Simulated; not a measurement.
# LuInN2 (invented, alpha-NaFeO2 type): band edges against volume, part 2 of 4

How does the volume move the gap of LuInN2 (invented, alpha-NaFeO2 type)? The cell was relaxed beforehand at this level; its volume lies 10.8 % over that of the starting entry.

DFT PBE, scalar-relativistic, plane waves, PAW.

So far: Set-up; Tight relaxation.

### Step 3. Curvature at the band edges

Central differences along 13 directions give the curvature at each extremum. Two step lengths are used, which the caption names.

Contents of input.yaml:

```yaml
crystal:
  lattice:
    - [1.6931640035, 0.9775488621, 5.3604203417]
    - [-1.6931640035, 0.9775488621, 5.3604203417]
    - [0.0, -1.9550972175, 5.3604204341]
  atoms:
    - { symbol: In, position: [1.0, 0.0, 0.0] }
    - { symbol: Lu, position: [0.5, 0.5, 0.5] }
    - { symbol: "N", position: [0.2486662301, 0.2486662301, 0.2486662301] }
    - { symbol: "N", position: [0.7513337699, 0.7513337699, 0.7513337699] }
kpoints:
  mp_grid: { grid: [9, 9, 9] }
hamiltonian:
  xc: pbe
scf:
  occupations: { method: gaussian, width: 0.01 }
  n_extra_bands: 10
output:
  eigenvalues: true
  eigenstates:
    kpoints:
      - [0.0, 0.0, 0.0]
      - [0.002155803, -0.002155803, 0.0]
      - [0.001244654, 0.001244654, -0.002489307]
      - [0.006825099, 0.006825099, 0.006825099]
      - [0.002404486, -0.00064428, -0.001760206]
      - [0.00064428, -0.002404486, 0.001760206]
      - [0.006350457, 0.003301691, 0.004826074]
      - [-0.003301691, -0.006350457, -0.004826074]
      [... 151 more points cut here ...]
checkpoint:
  read: start.run
  write: ck
  compress: false
  write_wavefunctions: false
  write_every: 100000
```

The run is started by

```
$ dft run input.yaml --threads 4 --pin off --max-ram 8192MiB --backend cpu --events-out ev --progress --plain --runs-dir out
```

Numbers of over 12 decimals in the logs are rounded to 6 here.

Log:

```text
Warning: checkpoint.read: basis.xc_grid differs: saved 2, current 1 (points along each axis for each point of the dense box; where the key is left out runs that use forces, runs that use the stress, dielectric runs by a finite field, finite-displacement phonons, runs of phonons.displacement_patterns under a GGA or a meta-GGA, phonons by method: dfpt, dielectric runs by the response, runs on support functions, runs on [...]
Warning: checkpoint.read: basis.fft_grid_basis: the saved state records [[1, -1, 0], [0, 1, 0], [0, -1, 1]]; without it this run's FFT boxes would lie on [[1, 0, -1], [0, 1, -1], [0, 0, 1]]; this run lays them on the saved basis, on which the saved density and orbitals are stored
[...]
Crystal: 4 atoms, lattice volume = 53.234 Å³
Basis set: ecut = 420 eV, 1055 PW (Γ), FFT grids on a1−a2, a2, −a2+a3
Bands: 34, of which v1, the nominal top of the filled ones, is band 24 counted from 1 (23 counted from 0)
Symmetry: 12 space group operations
[...]
k-points: 85 of 729
[...]
SCF iter   6: F=-21101.100092 eV  HF=-21101.100092 eV  |F-HF|=3.64e-12  |Δ(HF+E_count)|=  3.64e-12  Δρ=1.90e-8  dr2=1.20e-13  ethr=1.00e-12  ⟨swp⟩=2.0  Hψ=7464  notcnv=0
SCF 1 converged in 6 iterations: F = -21101.100092 eV  dr2 = 1.20e-13
[...]
NSCF: frozen V_eff on 159 k-points
SCF converged after 6 iterations
Free energy (F): -21101.100092 eV
[...]
Internal energy: -21101.100092 eV  (E = F + TS)
E sigma→0 (E₀):  -21101.100092 eV
Fermi energy:    15.131987 eV
[...]
--- Band table (eV; the first three rows and the last of 85) ---
  k-point 0: bands = [... 20 lower, 12.7101, 14.1808, 14.1808, 14.3401, 15.7403, 18.8567, 19.3155, 19.3155, ... 6 higher]
  k-point 1: bands = [... 20 lower, 12.7035, 13.3638, 14.0715, 14.4200, 16.6118, 18.5851, 19.4336, 19.5811, ... 6 higher]
  k-point 2: bands = [... 20 lower, 12.2591, 12.5405, 13.9755, 14.0484, 17.3772, 18.2246, 19.9516, 20.2717, ... 6 higher]
  k-point 84: bands = [... 20 lower, 12.5690, 12.9909, 13.7032, 14.2148, 17.7738, 18.1106, 19.0220, 19.5175, ... 6 higher]
```

Elapsed: 4.2 s, on 4 threads of Arm Neoverse V2, shared host; peak memory 0.43 GiB; 16 s of CPU time.

This step gave:

```
gap                             : 1.207 eV
least direct gap at the extrema : 1.400 eV
```

Principal masses from central differences at 0.008 and 0.03 1/Å; none where several bands meet, where no mass tensor could be fitted or where the gap at the point is too small for a parabola. Band extrema:

```tsv
band	point	k1	k2	k3	valleys in the zone	degeneracy	E - E_VBM (eV)	direct gap there (eV)	m1 (m_e)	m2 (m_e)	m3 (m_e)	DOS mass of one valley (m_e)	conductivity mass (m_e)	non-parabolicity (1/eV)
conduction	Γ	0	0	0	1	1	1.207	1.4	0.123	0.146	0.146	0.138	0.138	-
valence	T	-0.5	-0.5	-0.5	1	2	0	2.889	-	-	-	-	-	-
valence	Γ-S_0 0.22	0	0.0751	-0.0752	6	1	-0.0147	2.29	0.315	0.577	3.74	0.879	0.58	-
```

Cartesian directions of the cell. Directional masses, by row:

```tsv
band	point	branch from the edge	offset from the edge (eV)	m along 100 (m_e)	m along 010 (m_e)	m along 001 (m_e)	m along 110 (m_e)	m along 101 (m_e)	m along 011 (m_e)	m along 111 (m_e)
conduction	Γ	1	0	0.146	0.146	0.124	0.146	0.134	0.134	0.138
valence	T	1	0	0.669	0.673	1.69	0.672	1.3	0.551	1.65
valence	T	2	0	0.193	0.192	1.69	0.192	0.314	0.474	0.233
valence	Γ-S_0 0.22	1	0	0.912	0.688	0.405	1.03	1.28	0.722	2.39
```

The band alignment (eV, zero at the valence-band maximum):

```tsv
	energy (eV)
conduction Γ	1.21
valence T	0.00
valence T	0.00
valence Γ-S_0 0.22	-0.01
```

The refined gap is 1.207 eV, 10 meV under the value on the ground-state mesh, which misses an extremum. Spin–orbit coupling is left out, and with these heavy atoms it can move the edges and change the masses.

### Step 4. Another volume, V/V0 1.06

Only what the input leaves free is relaxed, among it some of the cell's degrees of freedom.

The next volume of the series.

The cell differs from the one that the last finished run ended in (a 5.706 → 5.818 Å, b 5.706 → 5.818 Å, c 5.706 → 5.818 Å).

Contents of input.yaml:

```yaml
crystal:
  lattice:
    - [1.7263717284, 0.9967213543, 5.465553314]
    - [-1.7263717284, 0.9967213543, 5.465553314]
    - [0.0, -1.993442192, 5.4655534082]
  atoms:
    - { symbol: In, position: [1.0, 0.0, 0.0] }
    - { symbol: Lu, position: [0.5, 0.5, 0.5] }
    - { symbol: "N", position: [0.2486662301, 0.2486662301, 0.2486662301] }
    - { symbol: "N", position: [0.7513337699, 0.7513337699, 0.7513337699] }
kpoints:
  mp_grid: { grid: [9, 9, 9] }
hamiltonian:
  xc: pbe
scf:
  occupations: { method: gaussian, width: 0.02 }
output:
  forces: true
  stress: true
  eigenvalues: true
relax:
  adjacent_minimum: "off"
  f_tol: 0.001
  max_steps: 60
  cell: { stress_tol: 0.02, fix: [volume] }
```

Log:

```text
[...]
Crystal: 4 atoms, lattice volume = 56.428 Å³
Basis set: ecut = 420 eV, 1093 PW (Γ), FFT grids on a1−a3, a2−a3, a3, exchange–correlation on 48×48×80 points (8 copies of the dense FFT grid, shifted against one another)
Bands: 29, of which v1, the nominal top of the filled ones, is band 24 counted from 1 (23 counted from 0)
Symmetry: 12 space group operations
[...]
--- Relaxed structure (5 steps of the walk, 4 accepted, 1 SCFs on fresh bases) ---
[...]
cell:  # Å, volume = 56.4278 Å³
    - [1.724990, 0.995924, 5.474311]
    - [-1.724990, 0.995924, 5.474311]
    - [0, -1.991847, 5.474311]
  atoms:
    - { symbol: In, position: [1.000000, 0.0, 0.0] }
    - { symbol: Lu, position: [0.500000, 0.500000, 0.500000] }
    - { symbol: N, position: [0.248228, 0.248228, 0.248228] }
    - { symbol: N, position: [0.751772, 0.751772, 0.751772] }
[key lines of the parts left out:]
SCF converged after 6 iterations
Free energy (F): -21101.011448 eV
Fermi energy:    13.891185 eV
P = ⅓ Tr σ = -8.4271 GPa (-84.271 kbar)
```

Wall time 12 s (4 threads); peak memory 0.48 GiB.

Relaxation path:

```tsv
step	energy less that of the first step (eV)	largest force component (eV/Å)	pressure (GPa)	volume (Å³)
1	0.0000	0.0940	-8.51	56.43
2	0.0007	0.0684	-8.33	56.43
3	-0.0008	0.0129	-8.42	56.43
4	-0.0008	0.0025	-8.43	56.43
5	-0.0008	0.0000	-8.43	56.43
6*	-0.0009	0.0000	-8.43	56.43
```

Relaxation steps marked * repeat the geometry before them on a plane-wave basis chosen anew for their cell, so energy and pressure can jump there. Relaxation step 2 was tried and not accepted.

The run keeps the 12 symmetry operations that it works with, so distortions that break them were not tested.

```tsv
conventional cell, symmetrised	before	after	change
a (Å)	3.453	3.450	-0.1 %
b (Å)	3.453	3.450	-0.1 %
c (Å)	16.397	16.423	+0.2 %
volume (Å³/atom)	14.11	14.11	-0.0 %
```

The relaxed structure:

```xyz
4
Lattice="1.7250 0.9959 5.4743 -1.7250 0.9959 5.4743 0.0000 -1.9918 5.4743" Properties=species:S:1:pos:R:3 pbc="T T T"
In    1.7250    0.9959    5.4743
Lu    0.0000    0.0000    8.2115
N     0.0000    0.0000    4.0766
N     0.0000    0.0000   12.3463
```

The relaxation ends with a largest force component of 1.8e-5 eV/Å.

### Step 5. Band mesh and path, V/V0 1.06

A mesh of 18×18×18 points at fixed density shows where the extrema lie and feeds the interpolation.

Contents of input.yaml:

```yaml
crystal:
  lattice:
    - [1.7249903086, 0.9959237915, 5.4743107507]
    - [-1.7249903086, 0.9959237915, 5.4743107507]
    - [0.0, -1.9918470656, 5.4743108448]
  atoms:
    - { symbol: In, position: [1.0, 0.0, 0.0] }
    - { symbol: Lu, position: [0.5, 0.5, 0.5] }
    - { symbol: "N", position: [0.2482275799, 0.2482275799, 0.2482275799] }
    - { symbol: "N", position: [0.7517724201, 0.7517724201, 0.7517724201] }
kpoints:
  mp_grid: { grid: [9, 9, 9] }
  band_path:
    path:
      - [[0.0, 0.0, 0.0], [0.5, 0.5, 0.5], [0.81126844, 0.18873156, 0.5]]
      - [[0.5, -0.18873156, 0.18873156], [0.5, 0.0, 0.0], [0.0, 0.0, 0.0], [0.34436578, -0.34436578, 0.0]]
      - [[0.65563422, 0.0, 0.34436578], [0.5, 0.0, 0.5], [0.0, 0.0, 0.0]]
    npoints: 8
hamiltonian:
  xc: pbe
scf:
  occupations: { method: gaussian, width: 0.01 }
  n_extra_bands: 10
output:
  eigenvalues: true
  boltztrap: { nscf_kmesh: [18, 18, 18] }
checkpoint:
  read: start.run
  write: ck
  compress: false
  write_wavefunctions: false
  write_every: 100000
```

Log:

```text
[...]
Crystal: 4 atoms, lattice volume = 56.428 Å³
Basis set: ecut = 420 eV, 1093 PW (Γ), FFT grids on a1−a3, a2−a3, a3
Bands: 34, of which v1, the nominal top of the filled ones, is band 24 counted from 1 (23 counted from 0)
Symmetry: 12 space group operations
[...]
k-points: 85 of 729
[...]
SCF iter   6: F=-21101.011448 eV  HF=-21101.011448 eV  |F-HF|=0.00e0  |Δ(HF+E_count)|=    0.00e0  Δρ=1.06e-8  dr2=4.39e-14  ethr=1.00e-12  ⟨swp⟩=2.0  Hψ=7524  notcnv=0
SCF 1 converged in 6 iterations: F = -21101.011448 eV  dr2 = 4.39e-14
[...]
SCF converged after 6 iterations
Free energy (F): -21101.011448 eV
[...]
Internal energy: -21101.011448 eV  (E = F + TS)
E sigma→0 (E₀):  -21101.011448 eV
Fermi energy:    13.890941 eV
[...]
--- Band table (eV; the first three rows and the last of 85) ---
  k-point 0: bands = [... 20 lower, 11.8021, 13.1827, 13.1827, 13.2919, 14.3111, 17.6432, 18.1816, 18.1816, ... 6 higher]
  k-point 1: bands = [... 20 lower, 11.7924, 12.3088, 13.0745, 13.3746, 15.2359, 17.4433, 18.2560, 18.4303, ... 6 higher]
  k-point 2: bands = [... 20 lower, 11.2131, 11.6436, 12.9622, 13.0385, 15.9983, 17.1371, 18.7259, 19.0746, ... 6 higher]
  k-point 84: bands = [... 20 lower, 11.6876, 12.0220, 12.6823, 13.1880, 16.4339, 16.9287, 17.8961, 18.3771, ... 6 higher]
```

Elapsed: 8.9 s, on 4 threads; peak memory 0.71 GiB; 34 s of CPU time.

The electronic bands at the labelled points (eV, zero at the Fermi level of the run; v1 is the highest filled band, c1 the lowest empty one):

```tsv
point	v4	v3	v2	v1	c1	c2	c3	c4
Γ	-2.09	-0.71	-0.71	-0.60	0.42	3.75	4.29	4.29
halfway	-2.21	-1.98	-0.55	-0.55	1.70	3.09	4.24	4.24
T	-2.31	-2.31	-0.41	-0.41	2.37	2.95	4.16	4.16
halfway	-2.40	-2.16	-1.78	-0.83	2.32	3.62	3.73	5.02
H2	-3.33	-3.31	-1.62	-1.14	2.98	3.93	4.44	5.36
jump to H0	-3.33	-3.31	-1.62	-1.14	2.98	3.93	4.44	5.36
halfway	-3.40	-2.72	-1.76	-1.45	2.98	3.54	4.89	5.79
L	-3.69	-2.85	-1.35	-0.78	2.45	3.47	5.18	6.52
halfway	-2.91	-2.32	-1.03	-0.93	2.25	3.11	5.04	5.38
Γ	-2.09	-0.71	-0.71	-0.60	0.42	3.75	4.29	4.29
halfway	-3.32	-2.00	-1.76	-1.04	2.52	3.74	4.14	5.75
S0	-3.60	-3.16	-1.74	-1.17	2.94	4.02	4.64	5.02
jump to S2	-3.60	-3.16	-1.74	-1.17	2.94	4.02	4.64	5.02
halfway	-2.81	-2.77	-1.56	-1.07	2.23	3.28	4.20	5.73
F	-1.89	-1.88	-1.74	-1.62	1.83	2.40	4.03	6.30
halfway	-3.07	-2.38	-0.78	-0.68	2.52	2.94	4.98	5.36
Γ	-2.09	-0.71	-0.71	-0.60	0.42	3.75	4.29	4.29
```

The path shows an indirect gap of 0.83 eV (valence top at T, conduction bottom at Γ). The least direct gap is 1.02 eV.

### Step 6. Curvature at the band edges, V/V0 1.06

input.yaml, the sections that differ from step 5:

```yaml
kpoints:
  mp_grid: { grid: [9, 9, 9] }
output:
  eigenvalues: true
  eigenstates:
    kpoints:
      - [0.0, 0.0, 0.0]
      - [0.002196326, -0.002196326, 0.0]
      - [0.00126805, 0.00126805, -0.002536098]
      - [0.006970109, 0.006970109, 0.006970109]
      - [0.002449683, -0.00065639, -0.001793292]
      - [0.00065639, -0.002449683, 0.001793292]
      - [0.006481648, 0.003375574, 0.004928611]
      - [-0.003375574, -0.006481648, -0.004928611]
      [... 151 more points cut here ...]
# crystal, hamiltonian, scf, checkpoint: as in step 5
```

Log:

```text
[...]
Crystal: 4 atoms, lattice volume = 56.428 Å³
Basis set: ecut = 420 eV, 1093 PW (Γ), FFT grids on a1−a3, a2−a3, a3
Bands: 34, of which v1, the nominal top of the filled ones, is band 24 counted from 1 (23 counted from 0)
Symmetry: 12 space group operations
[...]
k-points: 85 of 729
[...]
--- Band table (eV; the first three rows and the last of 85) ---
  k-point 0: bands = [... 20 lower, 11.8021, 13.1827, 13.1827, 13.2919, 14.3111, 17.6432, 18.1816, 18.1816, ... 6 higher]
  k-point 1: bands = [... 20 lower, 11.7924, 12.3088, 13.0745, 13.3746, 15.2359, 17.4433, 18.2560, 18.4303, ... 6 higher]
  k-point 2: bands = [... 20 lower, 11.2131, 11.6436, 12.9622, 13.0385, 15.9983, 17.1371, 18.7259, 19.0746, ... 6 higher]
  k-point 84: bands = [... 20 lower, 11.6876, 12.0220, 12.6823, 13.1880, 16.4339, 16.9287, 17.8961, 18.3771, ... 6 higher]
[key lines of the parts left out:]
SCF converged after 6 iterations
Free energy (F): -21101.011448 eV
Fermi energy:    13.890941 eV
```

Run time: 3.9 s. Hardware: 4 threads; peak memory 0.45 GiB.

At V/V0 = 1.06 the gap is 0.83 eV, from T to Γ, against 1.21 eV (T to Γ) at 1.

### Step 7. Another volume, V/V0 1.03

The next volume of the series.

The cell differs from the one that the last finished run ended in (a 5.825 → 5.762 Å, b 5.825 → 5.762 Å, c 5.825 → 5.762 Å).

Contents of input.yaml:

```yaml
crystal:
  lattice:
    - [1.7099290938, 0.9872281932, 5.4134972623]
    - [-1.7099290938, 0.9872281932, 5.4134972623]
    - [0.0, -1.9744558746, 5.4134973556]
  atoms:
    - { symbol: In, position: [1.0, 0.0, 0.0] }
    - { symbol: Lu, position: [0.5, 0.5, 0.5] }
    - { symbol: "N", position: [0.2486662301, 0.2486662301, 0.2486662301] }
    - { symbol: "N", position: [0.7513337699, 0.7513337699, 0.7513337699] }
kpoints:
  mp_grid: { grid: [9, 9, 9] }
hamiltonian:
  xc: pbe
scf:
  occupations: { method: gaussian, width: 0.02 }
output:
  forces: true
  stress: true
  eigenvalues: true
relax:
  adjacent_minimum: "off"
  f_tol: 0.001
  max_steps: 60
  cell: { stress_tol: 0.02, fix: [volume] }
```

Log:

```text
[...]
Crystal: 4 atoms, lattice volume = 54.831 Å³
Basis set: ecut = 420 eV, 1057 PW (Γ), FFT grids on a1−a3, a2−a3, a3, exchange–correlation on 48×48×80 points (8 copies of the dense FFT grid, shifted against one another)
Bands: 29, of which v1, the nominal top of the filled ones, is band 24 counted from 1 (23 counted from 0)
Symmetry: 12 space group operations
[...]
--- Relaxed structure (4 steps of the walk, 3 accepted, 1 SCFs on fresh bases) ---
[...]
cell:  # Å, volume = 54.8308 Å³
    - [1.709198, 0.986806, 5.418129]
    - [-1.709198, 0.986806, 5.418129]
    - [0, -1.973612, 5.418129]
  atoms:
    - { symbol: In, position: [1.0, 5.551115123125783e-17, 0.0] }
    - { symbol: Lu, position: [0.500000, 0.500000, 0.500000] }
    - { symbol: N, position: [0.248458, 0.248458, 0.248458] }
    - { symbol: N, position: [0.751542, 0.751542, 0.751542] }
[key lines of the parts left out:]
SCF converged after 7 iterations
Free energy (F): -21101.076730 eV
Fermi energy:    14.492875 eV
P = ⅓ Tr σ = -4.5660 GPa (-45.660 kbar)
```

Wall time 10 s (4 threads); peak memory 0.47 GiB.

Relaxation path:

```tsv
step	energy less that of the first step (eV)	largest force component (eV/Å)	pressure (GPa)	volume (Å³)
1	0.0000	0.0480	-4.61	54.83
2	0.0002	0.0326	-4.52	54.83
3	-0.0002	0.0058	-4.56	54.83
4	-0.0002	0.0001	-4.57	54.83
5*	-0.0002	0.0001	-4.57	54.83
```

Relaxation steps marked * repeat the geometry before them on a plane-wave basis chosen anew for their cell, so energy and pressure can jump there. Relaxation step 2 was tried and not accepted.

The run keeps the 12 symmetry operations that it works with, so distortions that break them were not tested.

```tsv
conventional cell, symmetrised	before	after	change
a (Å)	3.420	3.418	-0.0 %
b (Å)	3.420	3.418	-0.0 %
c (Å)	16.240	16.254	+0.1 %
volume (Å³/atom)	13.71	13.71	-0.0 %
```

The relaxed structure:

```xyz
4
Lattice="1.7092 0.9868 5.4181 -1.7092 0.9868 5.4181 0.0000 -1.9736 5.4181" Properties=species:S:1:pos:R:3 pbc="T T T"
In    1.7092    0.9868    5.4181
Lu    0.0000    0.0000    8.1272
N     0.0000    0.0000    4.0385
N     0.0000    0.0000   12.2159
```

The cell shrank by 0.0 % in volume.

### Step 8. Bands over the whole zone, V/V0 1.03

Contents of input.yaml:

```yaml
crystal:
  lattice:
    - [1.7091981298, 0.9868061711, 5.4181285774]
    - [-1.7091981298, 0.9868061711, 5.4181285774]
    - [0.0, -1.97361183, 5.4181286706]
  atoms:
    - { symbol: In, position: [1.0, 0.0, 0.0] }
    - { symbol: Lu, position: [0.5, 0.5, 0.5] }
    - { symbol: "N", position: [0.2484581573, 0.2484581573, 0.2484581573] }
    - { symbol: "N", position: [0.7515418427, 0.7515418427, 0.7515418427] }
kpoints:
  mp_grid: { grid: [9, 9, 9] }
  band_path:
    path:
      - [[0.0, 0.0, 0.0], [0.5, 0.5, 0.5], [0.81121901, 0.18878099, 0.5]]
      - [[0.5, -0.18878099, 0.18878099], [0.5, 0.0, 0.0], [0.0, 0.0, 0.0], [0.3443905, -0.3443905, 0.0]]
      - [[0.6556095, 0.0, 0.3443905], [0.5, 0.0, 0.5], [0.0, 0.0, 0.0]]
    npoints: 8
hamiltonian:
  xc: pbe
scf:
  occupations: { method: gaussian, width: 0.01 }
  n_extra_bands: 10
output:
  eigenvalues: true
  boltztrap: { nscf_kmesh: [18, 18, 18] }
checkpoint:
  read: start.run
  write: ck
  compress: false
  write_wavefunctions: false
  write_every: 100000
```

Log:

```text
[...]
Crystal: 4 atoms, lattice volume = 54.831 Å³
Basis set: ecut = 420 eV, 1057 PW (Γ), FFT grids on a1−a3, a2−a3, a3
Bands: 34, of which v1, the nominal top of the filled ones, is band 24 counted from 1 (23 counted from 0)
Symmetry: 12 space group operations
[...]
k-points: 85 of 729
[...]
--- Band table (eV; the first three rows and the last of 85) ---
  k-point 0: bands = [... 20 lower, 12.2442, 13.6669, 13.6669, 13.8004, 15.0041, 18.2334, 18.7338, 18.7338, ... 6 higher]
  k-point 1: bands = [... 20 lower, 12.2354, 12.8214, 13.5582, 13.8817, 15.9020, 17.9998, 18.8285, 18.9907, ... 6 higher]
  k-point 2: bands = [... 20 lower, 11.7173, 12.0787, 13.4536, 13.5278, 16.6685, 17.6654, 19.3232, 19.6577, ... 6 higher]
  k-point 84: bands = [... 20 lower, 12.1165, 12.4904, 13.1767, 13.6858, 17.0897, 17.5016, 18.4441, 18.9329, ... 6 higher]
[key lines of the parts left out:]
SCF converged after 6 iterations
Free energy (F): -21101.076730 eV
Fermi energy:    14.492675 eV
```

It took 8.8 s on 4 threads; peak memory 0.7 GiB.

Electronic bands along the path, in eV, zero at the Fermi level of the run; v1 is the highest filled band, c1 the lowest empty one:

```tsv
point	v4	v3	v2	v1	c1	c2	c3	c4
Γ	-2.25	-0.83	-0.83	-0.69	0.51	3.74	4.24	4.24
halfway	-2.38	-2.05	-0.66	-0.66	1.76	3.05	4.18	4.18
T	-2.49	-2.49	-0.50	-0.50	2.33	3.03	4.10	4.10
halfway	-2.56	-2.31	-1.91	-0.93	2.39	3.54	3.68	5.07
H2	-3.46	-3.45	-1.74	-1.24	3.07	3.89	4.42	5.35
jump to H0	-3.46	-3.45	-1.74	-1.24	3.07	3.89	4.42	5.35
halfway	-3.56	-2.88	-1.88	-1.56	3.07	3.48	4.91	5.79
L	-3.71	-3.06	-1.44	-0.87	2.35	3.60	5.24	6.61
halfway	-3.01	-2.49	-1.15	-1.03	2.32	3.04	5.03	5.37
Γ	-2.25	-0.83	-0.83	-0.69	0.51	3.74	4.24	4.24
halfway	-3.48	-2.12	-1.90	-1.17	2.60	3.68	4.10	5.80
S0	-3.65	-3.31	-1.86	-1.27	3.04	4.00	4.62	5.01
jump to S2	-3.65	-3.31	-1.86	-1.27	3.04	4.00	4.62	5.01
halfway	-2.95	-2.93	-1.69	-1.17	2.21	3.32	4.21	5.74
F	-2.04	-2.02	-1.85	-1.76	1.77	2.46	4.06	6.34
halfway	-3.22	-2.55	-0.88	-0.79	2.52	2.94	4.97	5.35
Γ	-2.25	-0.83	-0.83	-0.69	0.51	3.74	4.24	4.24
```

The path shows an indirect gap of 1.01 eV (valence top at T, conduction bottom at Γ). The least direct gap is 1.20 eV.

(Part 2 of 4 ends here.)

[Launcher and loader lines and one remark on files are left out of these logs.]

[Logs are printed without paths, hosts, clocks, repeated set-up lines and the standing remarks that a program may print on its own settings, such as how far it seeks lower states.]

[Hosts, paths, dates, database ids (printed as entryN), source tags and the programs' standing remarks are cut or masked in the printed files.]
